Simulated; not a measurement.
# Rock-salt KCl, displaced supercell (64 atoms) in motion

How do the atoms of rock-salt KCl, displaced supercell (64 atoms) move, and what local order do they keep?

Program: an electronic-structure code. Level of theory: Kohn-Sham DFT, PBE, PAW (set soft_2), plane waves. Results are calculated unless marked as measured.

### Step 1. Set-up

The cell holds 64 atoms: 32 K and 32 Cl. Cell: a = 12.587 Å, b = 12.587 Å, c = 12.586 Å, α = 90.0°, β = 90.0°, γ = 88.3°. It derives from KCl (rock-salt), repeated 2×2×2. Rock-salt KCl (a = 6.293 Å), 2 x 2 x 2 conventional cells, xy shear strain +3 %; every coordinate displaced by a Gaussian of 0.07 Å.

Limits known from the start: Only the Γ point is sampled, in a cell whose shortest periodic width is 13 Å.

### Step 2. Single point at the start

A single point comes first, to see the forces before anything moves.

Input file input.yaml:

```yaml
crystal:
  lattice:
    - [12.586, 0.18879, 0.0]
    - [0.18879, 12.586, 0.0]
    - [0.0, 0.0, 12.586]
  atoms:
    - { symbol: K, position: [0.99699, 0.99795, 0.9942] }
    - { symbol: Cl, position: [0.25091, 0.00164, 0.99958] }
    - { symbol: K, position: [0.9862, 0.25287, 0.24731] }
    - { symbol: Cl, position: [0.25608, 0.24485, 0.25042] }
    - { symbol: K, position: [0.25868, 0.99451, 0.24504] }
    - { symbol: Cl, position: [0.00378, 0.00199, 0.24421] }
    - { symbol: K, position: [0.24906, 0.25164, 0.00244] }
    - { symbol: Cl, position: [0.9962, 0.25081, 0.00108] }
    - { symbol: K, position: [0.00826, 0.99976, 0.50264] }
    - { symbol: Cl, position: [0.24573, 0.00944, 0.49735] }
    - { symbol: K, position: [0.99783, 0.24889, 0.74592] }
    - { symbol: Cl, position: [0.25117, 0.25308, 0.74903] }
    - { symbol: K, position: [0.25119, 0.99528, 0.74754] }
    - { symbol: Cl, position: [0.9885, 0.00081, 0.74439] }
    - { symbol: K, position: [0.24525, 0.24332, 0.49846] }
    - { symbol: Cl, position: [0.99892, 0.25651, 0.49842] }
    - { symbol: K, position: [0.99995, 0.50611, 0.99544] }
    - { symbol: Cl, position: [0.24329, 0.50157, 0.00432] }
    - { symbol: K, position: [0.00731, 0.74881, 0.25492] }
    - { symbol: Cl, position: [0.24787, 0.75482, 0.25177] }
    - { symbol: K, position: [0.2496, 0.50264, 0.25281] }
    - { symbol: Cl, position: [0.99779, 0.50685, 0.24732] }
    - { symbol: K, position: [0.25892, 0.75, 0.00181] }
    - { symbol: Cl, position: [0.9909, 0.75323, 0.99827] }
    - { symbol: K, position: [0.00658, 0.50486, 0.49844] }
    - { symbol: Cl, position: [0.245, 0.49745, 0.50751] }
    - { symbol: K, position: [0.99978, 0.75319, 0.75198] }
    - { symbol: Cl, position: [0.25386, 0.7457, 0.75401] }
    - { symbol: K, position: [0.25061, 0.49914, 0.76022] }
    - { symbol: Cl, position: [0.00252, 0.48925, 0.7559] }
    - { symbol: K, position: [0.25575, 0.74838, 0.49262] }
    - { symbol: Cl, position: [0.98949, 0.75739, 0.50632] }
    - { symbol: K, position: [0.48805, 0.00192, 0.0079] }
    - { symbol: Cl, position: [0.75365, 0.00038, 0.9999] }
    - { symbol: K, position: [0.50312, 0.25079, 0.2516] }
    - { symbol: Cl, position: [0.75453, 0.24848, 0.25431] }
    - { symbol: K, position: [0.75185, 0.99674, 0.25463] }
    - { symbol: Cl, position: [0.50835, 0.00244, 0.23706] }
    - { symbol: K, position: [0.74841, 0.25535, 0.99377] }
    - { symbol: Cl, position: [0.50246, 0.25298, 0.9909] }
    - { symbol: K, position: [0.50143, 0.00484, 0.50277] }
    - { symbol: Cl, position: [0.74992, 0.00305, 0.5009] }
    - { symbol: K, position: [0.49686, 0.25224, 0.75854] }
    - { symbol: Cl, position: [0.75263, 0.25526, 0.74887] }
    - { symbol: K, position: [0.74932, 0.99114, 0.74783] }
    - { symbol: Cl, position: [0.50465, 0.00215, 0.74868] }
    - { symbol: K, position: [0.75078, 0.24824, 0.50145] }
    - { symbol: Cl, position: [0.4976, 0.2463, 0.48819] }
    - { symbol: K, position: [0.51006, 0.50742, 0.00055] }
    - { symbol: Cl, position: [0.75045, 0.51437, 0.99728] }
    - { symbol: K, position: [0.50036, 0.75726, 0.25377] }
    - { symbol: Cl, position: [0.75501, 0.74541, 0.2454] }
    - { symbol: K, position: [0.74168, 0.49645, 0.2523] }
    - { symbol: Cl, position: [0.50352, 0.49634, 0.24716] }
    - { symbol: K, position: [0.74177, 0.74513, 0.00202] }
    - { symbol: Cl, position: [0.49711, 0.74572, 0.00296] }
    - { symbol: K, position: [0.50941, 0.50583, 0.49728] }
    - { symbol: Cl, position: [0.75217, 0.49789, 0.49293] }
    - { symbol: K, position: [0.51248, 0.75449, 0.75098] }
    - { symbol: Cl, position: [0.75673, 0.74357, 0.74871] }
    - { symbol: K, position: [0.75187, 0.50407, 0.74741] }
    - { symbol: Cl, position: [0.49097, 0.49632, 0.75908] }
    - { symbol: K, position: [0.74653, 0.75795, 0.49933] }
    - { symbol: Cl, position: [0.49185, 0.75523, 0.5024] }
kpoints:
  mp_grid: { grid: [1, 1, 1] }
hamiltonian:
  xc: pbe
scf:
  occupations: { method: fixed }
output:
  forces: true
```

Launch:

```bash
$ dft run input.yaml --threads 4 --pin off --max-ram 8192MiB --backend cpu --events-out ev --progress --plain --runs-dir out
```

Numbers of over 12 decimals in the logs are rounded to 6 here.

What it wrote:

```text
Engine: dft, aarch64-unknown-linux-gnu
Pseudopotentials: kind: paw
Pseudopotential: K, paw, valence charge 9, recommended cutoff 420 eV (normal), K.paw
Pseudopotential: Cl, paw, valence charge 7, recommended cutoff 420 eV (normal), Cl.paw
Functional definition: PBE
  parameter kappa = 0.804
  parameter beta = 0.066725
  exchange = pbe_x(kappa = kappa, mu = beta*pi^2/3)
  correlation = pbe_c(beta = beta)
Crystal: 64 atoms, lattice volume = 1993.267 Å³
Basis set: ecut = 420 eV, 38881 PW (Γ), exchange–correlation on 180×180×180 points (8 copies of the dense FFT grid, shifted against one another)
Bands: 320, of which v1, the nominal top of the filled ones, is band 256 counted from 1 (255 counted from 0)
Symmetry: 1 space group operations
Space group: P1 (ITA 1), of the structure as read, at distance tolerance 1.3e-4 Å
k-points: 1
Non-local potential: K, projectors of the file, l = 0: 3, l = 1: 2, l = 2: 2
Non-local potential: Cl, projectors of the file, l = 0: 2, l = 1: 2, l = 2: 2
PAW form: soft (Blöchl's): semilocal exchange-correlation on the pseudo side does not see the compensation charge
PAW one-centre angular grid: K, 110 points (default); XC on 64 Gauss nodes
PAW one-centre angular grid: Cl, 110 points (default); XC on 64 Gauss nodes
Initial density: superposition of atomic densities (neutral atoms: chi_scale 0, normalization atom), corrected by the library's trained network
Initial wavefunctions: pseudopotential atomic-orbital guess
Functional: x = pbe(κ = 0.804, μ = 0.219515), c = pbe(β = 0.066725)
SCF iter   1: F=—  HF=-83877.932702 eV  |F-HF|=—  |Δ(HF+E_count)|=         —  Δρ=3.04e-4  dr2=2.75e-3  ethr=1.77e-3  ⟨swp⟩=5.0  Hψ=923  notcnv=0  defer=57
preconditioner: auto → Resta (q_TF=auto, 2.175 Å⁻¹)  ε∞=2.5  [insulator: Δε(μ)=5.017 eV  Ē_g=14.528 eV  n_scr=352 (ndim 8)  ℏωp=17.6 eV  f_vac=0.092  ε∞_Penn≈2.5]
SCF iter   2: F=—  HF=-83877.882203 eV  |F-HF|=—  |Δ(HF+E_count)|=   5.05e-2  Δρ=1.81e-4  dr2=6.69e-4  ethr=5.37e-7  ⟨swp⟩=5.0  Hψ=604  notcnv=0  defer=63
SCF iter   3: F=—  HF=-83877.882217 eV  |F-HF|=—  |Δ(HF+E_count)|=   1.39e-5  Δρ=8.40e-5  dr2=1.81e-4  ethr=1.31e-7  ⟨swp⟩=4.0  Hψ=266  notcnv=0  defer=63
SCF iter   4: F=—  HF=-83877.882368 eV  |F-HF|=—  |Δ(HF+E_count)|=   1.51e-4  Δρ=1.90e-5  dr2=1.04e-5  ethr=3.54e-8  ⟨swp⟩=4.0  Hψ=538  notcnv=0  defer=63
SCF iter   5: F=—  HF=-83877.882657 eV  |F-HF|=—  |Δ(HF+E_count)|=   2.89e-4  Δρ=1.29e-5  dr2=2.62e-6  ethr=2.04e-9  ⟨swp⟩=4.0  Hψ=580  notcnv=0  defer=63
SCF iter   6: F=—  HF=-83877.882658 eV  |F-HF|=—  |Δ(HF+E_count)|=   1.13e-6  Δρ=3.04e-6  dr2=1.64e-7  ethr=5.11e-10  ⟨swp⟩=4.0  Hψ=580  notcnv=0  defer=63
SCF iter   7: F=-83877.882658 eV  HF=-83877.882658 eV  |F-HF|=5.97e-10  |Δ(HF+E_count)|=   6.50e-8  Δρ=5.93e-7  dr2=7.36e-9  ethr=1.95e-11  ⟨swp⟩=7.0  Hψ=1526  notcnv=0
SCF 1 converged in 7 iterations: F = -83877.882658 eV  dr2 = 7.36e-9
  greatest PAW one-centre occupation: 0.987 electrons in one spin orbital (limit 2), on the K atom at site 54 (counted from 0), in its partial waves of l = 0
SCF converged after 7 iterations
Free energy (F): -83877.882658 eV
Harris-Foulkes:  -83877.882658 eV  (|F-HF|=5.97e-10)
Internal energy: -83877.882658 eV  (E = F + TS)
E sigma→0 (E₀):  -83877.882658 eV
Fermi energy:    0.990317 eV
--- Per-component energies (eV) ---
  E_band       = -4206.461602
  E_kinetic    = 13326.543629
  E_local      = -26821.635259  (includes V_loc(G=0)·N_el)
  E_nonlocal   = 1314.052477
  E_hartree    = 9011.040208
  E_xc         = -7785.784745
  E_vxc        = -9222.433962  (∫ρ·V_xc dr)
  E_paw        = -46118.195373  (= ΣΔE_a)
  E_vpaw       = -825.069971  (= ΣTr[D̂ρ^β])
  E_aug_tail   = 0.002757  (compensation charges beyond the density's cutoff)
  E_ewald      = -26803.906352
  E_smearing   = -0.000000  (= −TS)
  E_closure    = -0.000000  (closes the sum)
  Σ components = -83877.882658   (vs F -83877.882658, Δ=0.00e0)
--- Forces (eV/Å), atoms counted from 1 ---
  atom   1  K      0.03060468     0.08148527     0.09259945
  atom   2  Cl    -0.12814659    -0.06495592    -0.09699604
  atom   3  K      0.43124232    -0.00960953     0.02128107
  atom   4  Cl    -0.09464328     0.08500470    -0.04145095
  atom   5  K     -0.18825704     0.26866133     0.07940233
  atom   6  Cl     0.01344754    -0.05766865     0.12474762
  atom   7  K     -0.05187356     0.04014312    -0.02293417
  atom   8  Cl     0.04835172     0.01621079    -0.06994631
  atom   9  K     -0.23723742     0.12877868    -0.18403889
  atom  10  Cl     0.22752585    -0.40424449     0.02749906
  atom  11  K      0.07052724    -0.02773704     0.08237412
  atom  12  Cl    -0.05464917    -0.19862486     0.04335312
  atom  13  K     -0.03539418     0.09422894     0.03859522
  atom  14  Cl     0.29145340    -0.01396548     0.07523813
[...]
atom  63  K      0.04149769    -0.15078050    -0.07684376
  atom  64  Cl     0.25089376    -0.00591837    -0.04309258
  max |Σ_I F_I| component: 1.91e-5 eV/Å
```

The job ended after 13 s (4 threads of Arm Neoverse V2, shared host; peak memory 1.9 GiB; 47 s of CPU time).

Reading the cycles: dr2 is the Hartree energy of the density residual (eV), the measure of convergence; HF is the Harris–Foulkes estimate of the energy, which meets the free energy F at convergence.

Read from the output:

```yaml
free_energy: -83877.8827 eV
free_energy_per_atom: -1310.5919 eV/atom
scf_cycles: 7
r_m_s_force_component: 0.1578 eV/Å
longest_force: 0.5528 eV/Å
fermi_energy: 0.9903 eV
```

The r.m.s. force component of 0.16 eV/Å sets the starting point.

Length of the force by element:

| element | coordination | atoms | mean length of the force (eV/Å) | spread | least | most |
| --- | --- | --- | --- | --- | --- | --- |
| Cl | all | 32 | 0.248 | 0.106 | 0.0756 | 0.466 |
| K | all | 32 | 0.250 | 0.119 | 0.0611 | 0.553 |

### Step 3. Dynamics at 400 K

A Nosé–Hoover thermostat steers the temperature while disturbing the dynamics little. The time step is 2.0 fs.

input.yaml, as its differences from that of step 2:

```diff
@@ -15 +15,8 @@
   forces: true
+md:
+  timestep: 2.0
+  n_steps: 250
+  ensemble: nvt_nose_hoover
+  temperature: 400
+  initial_velocities: maxwell_boltzmann
+  seed: 4646
```

What it wrote:

```text
Warning: md: disabling space-group detection — thermal motion breaks the input geometry's symmetry, so no spatial operation reduces the k-mesh or symmetrises the density; time reversal is kept, so that k and −k are solved as one point where they differ and the mesh holds both, and exact exchange and, on two spinor components, a DFT+U term hold to it where the run has them: [...]
[...]
Crystal: 64 atoms, lattice volume = 1993.267 Å³
Basis set: ecut = 420 eV, 38881 PW (Γ), exchange–correlation on 180×180×180 points (8 copies of the dense FFT grid, shifted against one another)
Bands: 320, of which v1, the nominal top of the filled ones, is band 256 counted from 1 (255 counted from 0)
Symmetry: 1 space group operations
k-points: 1
[...]
SCF iter   1: F=—  HF=-83877.932702 eV  |F-HF|=—  |Δ(HF+E_count)|=         —  Δρ=3.04e-4  dr2=2.75e-3  ethr=1.77e-3  ⟨swp⟩=5.0  Hψ=923  notcnv=0  defer=57
[...]
SCF iter   7: F=-83877.882658 eV  HF=-83877.882658 eV  |F-HF|=5.38e-10  |Δ(HF+E_count)|=   6.49e-8  Δρ=5.94e-7  dr2=7.39e-9  ethr=1.25e-11  ⟨swp⟩=7.0  Hψ=1573  notcnv=0
SCF 1 converged in 7 iterations: F = -83877.882658 eV  dr2 = 7.39e-9
[...]
md step     0: t =     0.00 fs  T =   400.0 K  F+E_penalty+E_count = -83877.88265847 eV  E_kin = 3.257352 eV  conserved = -83874.62530649 eV  (7 SCF iters)
[...]
md step     1: t =     2.00 fs  T =   399.7 K  F+E_penalty+E_count = -83877.87990130 eV  E_kin = 3.254587 eV  conserved = -83874.62531411 eV  (6 SCF iters)
[...]
md step     2: t =     4.00 fs  T =   398.2 K  F+E_penalty+E_count = -83877.86761864 eV  E_kin = 3.242307 eV  conserved = -83874.62531574 eV  (6 SCF iters)
md step     3: t =     6.00 fs  T =   395.5 K  F+E_penalty+E_count = -83877.84581307 eV  E_kin = 3.220523 eV  conserved = -83874.62531052 eV  (6 SCF iters)
md step     4: t =     8.00 fs  T =   391.6 K  F+E_penalty+E_count = -83877.81458309 eV  E_kin = 3.189349 eV  conserved = -83874.62530016 eV  (6 SCF iters)
md step     5: t =    10.00 fs  T =   386.7 K  F+E_penalty+E_count = -83877.77412305 eV  E_kin = 3.149005 eV  conserved = -83874.62528357 eV  (4 SCF iters)
md step     6: t =    12.00 fs  T =   380.7 K  F+E_penalty+E_count = -83877.72472351 eV  E_kin = 3.099810 eV  conserved = -83874.62526117 eV  (2 SCF iters)
md step     7: t =    14.00 fs  T =   373.6 K  F+E_penalty+E_count = -83877.66677186 eV  E_kin = 3.042185 eV  conserved = -83874.62523401 eV  (2 SCF iters)
md step     8: t =    16.00 fs  T =   365.5 K  F+E_penalty+E_count = -83877.60075284 eV  E_kin = 2.976652 eV  conserved = -83874.62520104 eV  (3 SCF iters)
md step     9: t =    18.00 fs  T =   356.6 K  F+E_penalty+E_count = -83877.52724882 eV  E_kin = 2.903836 eV  conserved = -83874.62516147 eV  (3 SCF iters)
md step    10: t =    20.00 fs  T =   346.8 K  F+E_penalty+E_count = -83877.44693977 eV  E_kin = 2.824454 eV  conserved = -83874.62511782 eV  (6 SCF iters)
md step    11: t =    22.00 fs  T =   336.4 K  F+E_penalty+E_count = -83877.36060212 eV  E_kin = 2.739325 eV  conserved = -83874.62506694 eV  (3 SCF iters)
md step    12: t =    24.00 fs  T =   325.3 K  F+E_penalty+E_count = -83877.26910629 eV  E_kin = 2.649360 eV  conserved = -83874.62500669 eV  (2 SCF iters)
md step    13: t =    26.00 fs  T =   313.8 K  F+E_penalty+E_count = -83877.17341268 eV  E_kin = 2.555547 eV  conserved = -83874.62494191 eV  (3 SCF iters)
md step    14: t =    28.00 fs  T =   302.0 K  F+E_penalty+E_count = -83877.07456491 eV  E_kin = 2.458960 eV  conserved = -83874.62487318 eV  (2 SCF iters)
md step    15: t =    30.00 fs  T =   289.9 K  F+E_penalty+E_count = -83876.97368033 eV  E_kin = 2.360741 eV  conserved = -83874.62480033 eV  (3 SCF iters)
md step    16: t =    32.00 fs  T =   277.8 K  F+E_penalty+E_count = -83876.87193742 eV  E_kin = 2.262087 eV  conserved = -83874.62472379 eV  (2 SCF iters)
md step    17: t =    34.00 fs  T =   265.8 K  F+E_penalty+E_count = -83876.77055969 eV  E_kin = 2.164232 eV  conserved = -83874.62464501 eV  (2 SCF iters)
md step    18: t =    36.00 fs  T =   254.0 K  F+E_penalty+E_count = -83876.67079651 eV  E_kin = 2.068433 eV  conserved = -83874.62456662 eV  (2 SCF iters)
md step    19: t =    38.00 fs  T =   242.6 K  F+E_penalty+E_count = -83876.57390040 eV  E_kin = 1.975945 eV  conserved = -83874.62448959 eV  (2 SCF iters)
md step    20: t =    40.00 fs  T =   231.8 K  F+E_penalty+E_count = -83876.48110150 eV  E_kin = 1.887997 eV  conserved = -83874.62441514 eV  (6 SCF iters)
md step    21: t =    42.00 fs  T =   221.7 K  F+E_penalty+E_count = -83876.39357984 eV  E_kin = 1.805770 eV  conserved = -83874.62434443 eV  (2 SCF iters)
md step    22: t =    44.00 fs  T =   212.5 K  F+E_penalty+E_count = -83876.31243635 eV  E_kin = 1.730362 eV  conserved = -83874.62428004 eV  (3 SCF iters)
md step    23: t =    46.00 fs  T =   204.2 K  F+E_penalty+E_count = -83876.23866358 eV  E_kin = 1.662764 eV  conserved = -83874.62422473 eV  (3 SCF iters)
[...]
md step   243: t =   486.00 fs  T =   385.9 K  F+E_penalty+E_count = -83874.95084350 eV  E_kin = 3.142499 eV  conserved = -83874.62364713 eV  (2 SCF iters)
md step   244: t =   488.00 fs  T =   384.1 K  F+E_penalty+E_count = -83874.94047765 eV  E_kin = 3.128050 eV  conserved = -83874.62366418 eV  (3 SCF iters)
md step   245: t =   490.00 fs  T =   382.7 K  F+E_penalty+E_count = -83874.93255205 eV  E_kin = 3.116140 eV  conserved = -83874.62368010 eV  (2 SCF iters)
md step   246: t =   492.00 fs  T =   381.5 K  F+E_penalty+E_count = -83874.92687843 eV  E_kin = 3.106588 eV  conserved = -83874.62369409 eV  (2 SCF iters)
md step   247: t =   494.00 fs  T =   380.6 K  F+E_penalty+E_count = -83874.92328653 eV  E_kin = 3.099228 eV  conserved = -83874.62370594 eV  (3 SCF iters)
md step   248: t =   496.00 fs  T =   379.9 K  F+E_penalty+E_count = -83874.92163815 eV  E_kin = 3.093925 eV  conserved = -83874.62371542 eV  (2 SCF iters)
md step   249: t =   498.00 fs  T =   379.5 K  F+E_penalty+E_count = -83874.92184057 eV  E_kin = 3.090588 eV  conserved = -83874.62372171 eV  (2 SCF iters)
[...]
md step   250: t =   500.00 fs  T =   379.3 K  F+E_penalty+E_count = -83874.92385807 eV  E_kin = 3.089184 eV  conserved = -83874.62372265 eV  (6 SCF iters)
SCF converged after 6 iterations
Free energy (F): -83874.923858 eV
[...]
Internal energy: -83874.923858 eV  (E = F + TS)
E sigma→0 (E₀):  -83874.923858 eV
Fermi energy:    1.424131 eV
[...]
--- Forces (eV/Å), atoms counted from 1 ---
  atom   1  K      0.00140037    -0.13817478     0.14603053
  atom   2  Cl    -0.20561696     0.06211374    -0.14160582
  atom   3  K      0.34637323    -0.41734985     0.15573094
  atom   4  Cl     0.24313186    -0.17939600    -0.00542856
  atom   5  K      0.13426429     0.29775318     0.01692838
  atom   6  Cl    -0.53733439    -0.07652676    -0.08962766
  atom   7  K      0.10140371     0.10491140     0.26587813
  atom   8  Cl     0.03250214    -0.14330172    -0.33731779
  atom   9  K     -0.24939804     0.15675489    -0.56128824
  atom  10  Cl     0.30266762     0.17993789     0.36734583
  atom  11  K      0.26854921    -0.18741518     0.18924364
  atom  12  Cl    -0.22821598    -0.11230774     0.19235114
  atom  13  K      0.56955085    -0.07055343     0.04783567
  atom  14  Cl    -0.51780884     0.34946664     0.42783599
[...]
atom  63  K     -0.42588112    -0.52570549     0.10725407
  atom  64  Cl    -0.03811251    -0.23421582    -0.23472949
  max |Σ_I F_I| component: 1.53e-5 eV/Å
--- MD trajectory: 250 steps, t = 0.0 → 500.0 fs ---
  final state: T = 379.3 K   F+E_penalty+E_count = -83874.92385807 eV   E_kin = 3.089184 eV
  conserved energy: peak-to-peak 1.984e-3 eV (3.100e-5 eV/atom) over 500.0 fs
```

Run time: 27 min. Hardware: 4 threads; peak memory 2.1 GiB; 1.7 h of CPU time.

The program notes that it switched symmetry off.

Rows from the run:

| time (fs) | T (K) | potential (meV/atom) | conserved (meV/atom) |
| --- | --- | --- | --- |
| 0.0 | 400 | 0.0 | 0.00 |
| 34.0 | 266 | 17.4 | 0.01 |
| 66.0 | 187 | 29.4 | 0.02 |
| 100.0 | 282 | 21.8 | 0.01 |
| 134.0 | 286 | 25.0 | 0.01 |
| 166.0 | 294 | 27.3 | 0.01 |
| 200.0 | 316 | 28.9 | 0.01 |
| 234.0 | 310 | 34.5 | 0.02 |
| 266.0 | 313 | 38.6 | 0.02 |
| 300.0 | 437 | 28.2 | 0.02 |
| 334.0 | 454 | 30.1 | 0.01 |
| 366.0 | 318 | 49.1 | 0.03 |
| 400.0 | 428 | 38.2 | 0.02 |
| 434.0 | 513 | 30.5 | 0.02 |
| 466.0 | 425 | 41.6 | 0.03 |
| 500.0 | 379 | 46.2 | 0.02 |

Mean square displacement from the first frame to the last: K 0.083 Å², Cl 0.12 Å².

Table of mean square displacement by time lag:

| time lag (fs) | Cl (Å²) | K (Å²) |
| --- | --- | --- |
| 2.0 | 9.8e-5 | 8.7e-5 |
| 12.0 | 0.00348 | 0.00309 |
| 22.0 | 0.0115 | 0.0102 |
| 32.0 | 0.0235 | 0.0209 |
| 42.0 | 0.0388 | 0.0347 |
| 52.0 | 0.0564 | 0.0507 |
| 64.0 | 0.0791 | 0.0717 |
| 74.0 | 0.0981 | 0.0897 |
| 84.0 | 0.116 | 0.107 |
| 94.0 | 0.132 | 0.123 |
| 104.0 | 0.145 | 0.138 |
| 114.0 | 0.155 | 0.150 |
| 126.0 | 0.162 | 0.161 |
| 136.0 | 0.165 | 0.166 |
| 146.0 | 0.164 | 0.170 |
| 156.0 | 0.162 | 0.171 |
| 166.0 | 0.157 | 0.170 |
| 176.0 | 0.152 | 0.167 |
| 188.0 | 0.145 | 0.162 |
| 198.0 | 0.140 | 0.158 |
| 208.0 | 0.136 | 0.154 |
| 218.0 | 0.134 | 0.150 |
| 228.0 | 0.133 | 0.146 |
| 238.0 | 0.133 | 0.144 |
| 250.0 | 0.137 | 0.143 |

Over the second half of 500 fs the temperature averages 410 K with swings of 65 K r.m.s. The conserved energy stays within 0.031 meV/atom, peak to peak. From first frame to last Cl has the largest mean square displacement, 0.12 Å² at the end; the farthest move is 0.81 Å. Over this window the atoms only vibrate about their places. The run spans 0.50 ps, too short for its means to be equilibrium values.

[end of part 1 of 2]

[Logs are printed without paths, hosts, clocks, repeated set-up lines and the standing remarks that a program may print on its own settings, such as how far it seeks lower states.]

[Hosts, paths, dates, database ids (printed as entryN), source tags and the programs' standing remarks are cut or masked in the printed files.]
